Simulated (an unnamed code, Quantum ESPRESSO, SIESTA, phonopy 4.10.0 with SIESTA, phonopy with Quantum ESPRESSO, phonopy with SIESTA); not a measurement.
# CsSnH3 (Pm-3m): converging finite-displacement phonons, part 2 of 2

Which setting is enough for the force constants of CsSnH3 (Pm-3m)?

Quantum ESPRESSO 7.5; DFT PBE, plane waves, GBRV ultrasoft pseudopotentials (first level; the others are named where they enter).

So far, highest optical zone-centre mode (no LO-TO term) (cm⁻¹): step 5 (force constants by phonopy, Quantum ESPRESSO PBE (own cell)) 612; step 7 (force constants by phonopy, shift 0.02 Å) 666; step 10 (from forces to phonons, shift 0.001 Å) 666; step 13 (from forces to phonons, shift 0.005 Å) 666; step 16 (from forces to phonons, shift 0.05 Å) 669.

The structure was built from a prototype and need not be the compound's stable phase.

## 17. Side by side: Quantum ESPRESSO PBE GBRV ultrasoft 40 (own cell) and SIESTA PBE SZP, shift 0.05 A

Numbers from this step:

* root-mean-square difference: 68.82 cm⁻¹
* largest difference: 111.3 cm⁻¹

Optical modes, paired by symmetry label. Frequencies side by side, by row:

```
q (reciprocal lattice)  mode  Quantum ESPRESSO PBE GBRV ultrasoft 40 (own cell) (cm⁻¹)  SIESTA PBE SZP, shift 0.05 A (cm⁻¹)
                 0 0 0     1                                                     -1215                                -1104
                 0 0 0     2                                                     -1215                                -1104
                 0 0 0     3                                                     -1215                                -1104
                 0 0 0     7                                                     81.38                                98.58
                 0 0 0     8                                                     81.38                                98.58
                 0 0 0     9                                                     81.38                                98.58
                 0 0 0    10                                                       592                                646.8
                 0 0 0    11                                                       592                                646.8
                 0 0 0    12                                                       592                                646.8
                 0 0 0    13                                                     612.3                                669.3
                 0 0 0    14                                                     612.3                                669.3
                 0 0 0    15                                                     612.3                                669.3
```

The largest difference on the solved modes is 111.3 cm⁻¹, 9.2 % of the first level's largest frequency in size, on a mode that goes from 1215i to 1104i cm⁻¹.

## 18. Displaced cells, shift 0.1 Å

Input file forces.py:

```python
import os
import numpy as np
from ase.io import read, write
from ase.units import Rydberg
from ase.calculators.siesta import Siesta
from ase.calculators.siesta.parameters import Species
from glob import glob

def calculator(label):
    return Siesta(label='siesta', directory=label, command='mpirun -n 2 siesta < PREFIX.fdf > PREFIX.out', xc='PBE', basis_set='SZP',
                  energy_shift=0.002 * Rydberg, mesh_cutoff=800 * Rydberg, spin='non-polarized', pseudo_path=os.path.abspath('pseudo'), symlink_pseudos=True,
                  species=[Species(symbol=e, basis_set='SZP', pseudopotential=e + '.psml') for e in ['Cs', 'Sn', 'H']],
                  fdf_arguments={'kgrid.MonkhorstPack': ['8 0 0 0.0', '0 8 0 0.0', '0 0 8 0.0'], 'SCF.DM.Tolerance': 1e-6, 'MaxSCFIterations': 200, 'SCF.MustConverge': True,
                                 'ElectronicTemperature': '0.1 eV', 'SCF.Mixer.Weight': 0.2, 'SCF.Mixer.History': 8, 'Diag.ParallelOverK': True,
                                 'Grid.CellSampling': ['0.5 0.5 0.0', '0.5 0.0 0.5', '0.0 0.5 0.5']})

forces = []
for name in sorted(glob('POSCAR-*')):
    atoms = read(name, format='vasp')
    atoms.calc = calculator(name.replace('POSCAR', 'disp'))
    forces.append(atoms.get_forces())
    print(name, 'energy', round(atoms.get_potential_energy(), 6), 'eV  largest force', round(float(abs(forces[-1]).max()), 5), 'eV/A', flush=True)
np.save('forces.npy', np.array(forces))
```

Input file POSCAR:

```
Cs Sn H 
 1.0000000000000000
     4.4834602000000014    0.0000000000000000    0.0000000000000000
     0.0000000000000000    4.4834602000000014    0.0000000000000000
     0.0000000000000000    0.0000000000000000    4.4834602000000014
 Cs  Sn  H  
   1   1   3
Direct
  0.0000000000000000  0.0000000000000000  0.0000000000000000
  0.5000000000000000  0.5000000000000000  0.5000000000000000
  0.5000000000000000  0.5000000000000000  0.0000000000000000
  0.5000000000000000  0.0000000000000000  0.5000000000000000
  0.0000000000000000  0.5000000000000000  0.5000000000000000
```

Input file displace.py:

```python
import phonopy
from phonopy.interface.calculator import read_crystal_structure, write_supercells_with_displacements

cell, info = read_crystal_structure('POSCAR', interface_mode='vasp')
ph = phonopy.Phonopy(cell, supercell_matrix=[1, 1, 1], primitive_matrix='P')
ph.generate_displacements(distance=0.1)
write_supercells_with_displacements('vasp', ph.supercell, ph.supercells_with_displacements)
ph.save('phonopy_disp.yaml')
print(len(ph.supercells_with_displacements), 'displaced supercells of', len(ph.supercell), 'atoms')
```

On the command line:

```console
python displace.py
python forces.py
```

The largest force components lie between 0.26 and 0.30 eV/Å.

## 19. From forces to phonons, shift 0.1 Å

Input file phonons.py:

```python
import numpy as np
import phonopy

ph = phonopy.load('phonopy_disp.yaml', produce_fc=False, is_nac=False)
f = np.load('forces.npy')
ph.forces = f - f.mean(axis=1, keepdims=True)
ph.produce_force_constants()
ph.symmetrize_force_constants()
ph.run_qpoints([[0, 0, 0]])
print('THz', np.round(ph.qpoints.frequencies[0], 3))
ph.set_irreps([0, 0, 0], degeneracy_tolerance=0.05)
ph.show_irreps()
```

On the command line:

```console
python phonons.py
```

The highest optical mode goes from 612 cm⁻¹ in the first run to 672 cm⁻¹ in the same cell.

## 20. The two compared: Quantum ESPRESSO PBE GBRV ultrasoft 40 (own cell) and SIESTA PBE SZP, shift 0.1 A

Numbers from this step:

```yaml
root_mean_square_difference: 85.2 cm⁻¹
largest_difference: 147.9 cm⁻¹
```

Optical modes, paired by symmetry label. Frequencies side by side, by row:

```
q (reciprocal lattice)  mode  Quantum ESPRESSO PBE GBRV ultrasoft 40 (own cell) (cm⁻¹)  SIESTA PBE SZP, shift 0.1 A (cm⁻¹)
                 0 0 0     1                                                     -1215                               -1067
                 0 0 0     2                                                     -1215                               -1067
                 0 0 0     3                                                     -1215                               -1067
                 0 0 0     7                                                     81.38                               99.41
                 0 0 0     8                                                     81.38                               99.41
                 0 0 0     9                                                     81.38                               99.41
                 0 0 0    10                                                       592                               649.6
                 0 0 0    11                                                       592                               649.6
                 0 0 0    12                                                       592                               649.6
                 0 0 0    13                                                     612.3                               671.6
                 0 0 0    14                                                     612.3                               671.6
                 0 0 0    15                                                     612.3                               671.6
```

The largest difference on the solved modes is 147.9 cm⁻¹, 12 % of the first level's largest frequency in size, on a mode that goes from 1215i to 1067i cm⁻¹.

## 21. Forces on displaced atoms, shift 0.2 Å

forces.py is that of step 18.

POSCAR is that of step 18.

Edit displace.py of step 18 so:

```diff
@@ -5,3 +5,3 @@
 ph = phonopy.Phonopy(cell, supercell_matrix=[1, 1, 1], primitive_matrix='P')
-ph.generate_displacements(distance=0.1)
+ph.generate_displacements(distance=0.2)
 write_supercells_with_displacements('vasp', ph.supercell, ph.supercells_with_displacements)
```

On the command line:

```console
python displace.py
python forces.py
```

The largest force components lie between 0.47 and 0.58 eV/Å.

## 22. From forces to phonons, shift 0.2 Å

phonons.py is that of step 19.

On the command line:

```console
python phonons.py
```

The highest optical mode goes from 612 cm⁻¹ in the first run to 676 cm⁻¹ in the same cell.

## 23. Side by side: Quantum ESPRESSO PBE GBRV ultrasoft 40 (own cell) and SIESTA PBE SZP, shift 0.2 A

Numbers from this step:

* root-mean-square difference: 143.7 cm⁻¹
* largest difference: 273.5 cm⁻¹

Optical modes, paired by symmetry label. Frequencies side by side, by row:

```
q (reciprocal lattice)  mode  Quantum ESPRESSO PBE GBRV ultrasoft 40 (own cell) (cm⁻¹)  SIESTA PBE SZP, shift 0.2 A (cm⁻¹)
                 0 0 0     1                                                     -1215                              -941.6
                 0 0 0     2                                                     -1215                              -941.6
                 0 0 0     3                                                     -1215                              -941.6
                 0 0 0     7                                                     81.38                               100.3
                 0 0 0     8                                                     81.38                               100.3
                 0 0 0     9                                                     81.38                               100.3
                 0 0 0    10                                                       592                               650.5
                 0 0 0    11                                                       592                               650.5
                 0 0 0    12                                                       592                               650.5
                 0 0 0    13                                                     612.3                               675.6
                 0 0 0    14                                                     612.3                               675.6
                 0 0 0    15                                                     612.3                               675.6
```

The largest difference on the solved modes is 273.5 cm⁻¹, 23 % of the first level's largest frequency in size, on a mode that goes from 1215i to 942i cm⁻¹.

## 24. The ladder

Results are set side by side.

Optical modes at the zone centre, no LO-TO term. Levels:

```
                                            level  volume (Å³/atom)  highest (cm⁻¹)  median (cm⁻¹)  lowest optical (cm⁻¹)  imaginary modes
Quantum ESPRESSO PBE GBRV ultrasoft 40 (own cell)             18.02           612.3          336.7                  -1215                3
                     SIESTA PBE SZP, shift 0.02 A             18.02           666.5          370.6                  -1123                3
                    SIESTA PBE SZP, shift 0.001 A             18.02           666.4          370.9                  -1127                3
                    SIESTA PBE SZP, shift 0.005 A             18.02           666.1          370.1                  -1128                3
                     SIESTA PBE SZP, shift 0.05 A             18.02           669.3          372.7                  -1104                3
                      SIESTA PBE SZP, shift 0.1 A             18.02           671.6          374.5                  -1067                3
                      SIESTA PBE SZP, shift 0.2 A             18.02           675.6          375.4                 -941.6                3
```

The highest mode spans 612.3 to 675.6 cm⁻¹ over the rows.

## 25. Results

| Quantity | Value |
| --- | --- |
| space group after relaxation | Pm-3m |
| highest and lowest optical mode, Quantum ESPRESSO PBE GBRV ultrasoft 40 (own cell) | 612 and -1215 cm⁻¹ |
| highest and lowest optical mode, SIESTA PBE SZP, shift 0.02 A | 666 and -1123 cm⁻¹ |
| highest and lowest optical mode, SIESTA PBE SZP, shift 0.001 A | 666 and -1127 cm⁻¹ |
| highest and lowest optical mode, SIESTA PBE SZP, shift 0.005 A | 666 and -1128 cm⁻¹ |
| highest and lowest optical mode, SIESTA PBE SZP, shift 0.05 A | 669 and -1104 cm⁻¹ |
| highest and lowest optical mode, SIESTA PBE SZP, shift 0.1 A | 672 and -1067 cm⁻¹ |
| highest and lowest optical mode, SIESTA PBE SZP, shift 0.2 A | 676 and -942 cm⁻¹ |
| highest optical zone-centre mode (no LO-TO term) (first level) | 612.3 cm⁻¹ |

What this shows: Beside shift 0.02 A, shift 0.001 A and shift 0.005 A hold all modes within the tolerance of 12 cm⁻¹, while shift 0.2 A moves one by 181.6 cm⁻¹. Against the plane-wave reference shift 0.02 A misses by 4.9 % of its largest frequency in size (root mean square), an offset that the series doesn't resolve (program, basis, potentials). With Quantum ESPRESSO PBE the optical modes of CsSnH3 at the zone centre run from 1215i to 612 cm⁻¹, so the structure is a saddle point at this level. Every level has imaginary modes at the zone centre, so this structure is a saddle point. All members share one cell. Only the limit of small shifts gives harmonic frequencies; anharmonic terms grow as the square of the shift, soonest in soft modes. Linewidths and thermal expansion are left out. Spin-orbit coupling is left out, which can matter for the heavy elements here. In a metal the frequencies hang on the k mesh and the smearing, most of all near Kohn anomalies. The structure is a hypothetical one, built on a prototype. The electrons are smeared by 0.1 eV in the forces, which acts like an electron temperature; in a metal or semimetal, modes can move by several per cent with it and with the k mesh.

[Host names and launcher messages were left out of these logs when they were recorded.]

[Logs are printed without paths, hosts, clocks, repeated set-up lines and the standing remarks that a program may print on its own settings, such as how far it seeks lower states.]

[Hosts, paths, dates, database ids (printed as entryN), source tags and the programs' standing remarks are cut or masked in the printed files.]
